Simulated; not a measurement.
# InF (model cell, started as NiAs type), mode at Γ of 96.8i cm⁻¹, pattern of space group no. 186: energy from the parent against largest atomic shift, fitted and tested on a withheld row

System: InF (model cell, started as NiAs type), mode at Γ of 96.8i cm⁻¹, pattern of space group no. 186, 2 In and 2 F in the cell. Cell as run: a = 3.178, b = 3.178, c = 7.535 Å, angles 90.0, 90.0, 120.0°, 4 atoms. From the study “InF (model cell, started as NiAs type): following an unstable mode”.

Method: DFT LDA, scalar-relativistic, plane waves, PAW. Settings shared by all rows: cutoff 420 eV, 15×15×6 k-mesh, Methfessel-Paxton occupations, smearing width 0.2 eV. Each path keeps the symmetry of its pattern, so a lower phase may lie along a pattern not tried. The starting cell was built on a prototype and not taken from a measurement, so the phase need not exist.

Results; the value marked ? is withheld:

| largest atomic shift (Å) | energy from the parent (meV/atom) |
| --- | --- |
| 0 | 0.00 |
| 0.04 | -0.30 |
| 0.08 | -1.13 |
| 0.14 | -2.92 |
| 0.22 | ? |
| 0.32 | 1.60 |
| 0.45 | 38.01 |

Q: What energy from the parent should the row at largest atomic shift = 0.22 Å hold? Fit a suitable law to the other rows.

**Law.** Measured from the parent, where it is zero, the energy is expanded in even powers of the amplitude, as for a mode whose two signs are alike. In symbols, E = c2 u² + c4 u⁴ + c6 u⁶, with energy from the parent in meV/atom.

**Fit.** Least squares on 5 rows gives c2 = -190.815, c4 = 2166.16 and c6 = -1466.35.

| largest atomic shift (Å) | computed | fit | computed − fit |
| --- | --- | --- | --- |
| 0.04 | -0.30 | -0.300 | 0.000 |
| 0.08 | -1.13 | -1.133 | 0.003 |
| 0.14 | -2.92 | -2.919 | -0.001 |
| 0.32 | 1.60 | 1.600 | 0.000 |
| 0.45 | 38.01 | 38.010 | 0.000 |

The quadratic term is negative, so the parent is unstable along this mode; the fit's minimum lies at u = 0.215 Å, 4.34 meV/atom down.

**Prediction.** At largest atomic shift = 0.22 Å the law predicts -4.327 meV/atom. The computed value is -4.30 meV/atom, 0.027 above the prediction. The row lies between fitted rows, so this is an interpolation. The miss is 20 times the rms residual of the fit, 0.001.

Wall times in the study that this comes from, which may hold more runs than are used here (LDA, InF, cutoff 420 eV), all on 4 threads of Arm Neoverse V2, shared host:

| run | atoms | k-mesh | q-mesh | runs | wall time |
| --- | --- | --- | --- | --- | --- |
| SCF | 4 | 6×6×4 | – | 1 | 0.6 s |
| cell relaxation | 4 | 6×6×4 | – | 1 | 9.8 s |
| cell relaxation | 4 | 15×15×6 | – | 2 | 6.8 to 18 s each |
| SCF | 4 | 15×15×6 | – | 8 | 1.9 to 3.5 s each |
| DFPT phonons | 4 | 15×15×6 | – | 1 | 67 s |
| DFPT phonons | 4 | 15×15×6 | 3×3×2 | 1 | 8 min |
| SCF | 12 | 9×9×6 | – | 8 | 8.4 to 19 s each |
| cell relaxation | 12 | 9×9×6 | – | 1 | 7 min |

[Hosts, paths, dates, database ids (printed as entryN), source tags and the programs' standing remarks are cut or masked in the printed files.]
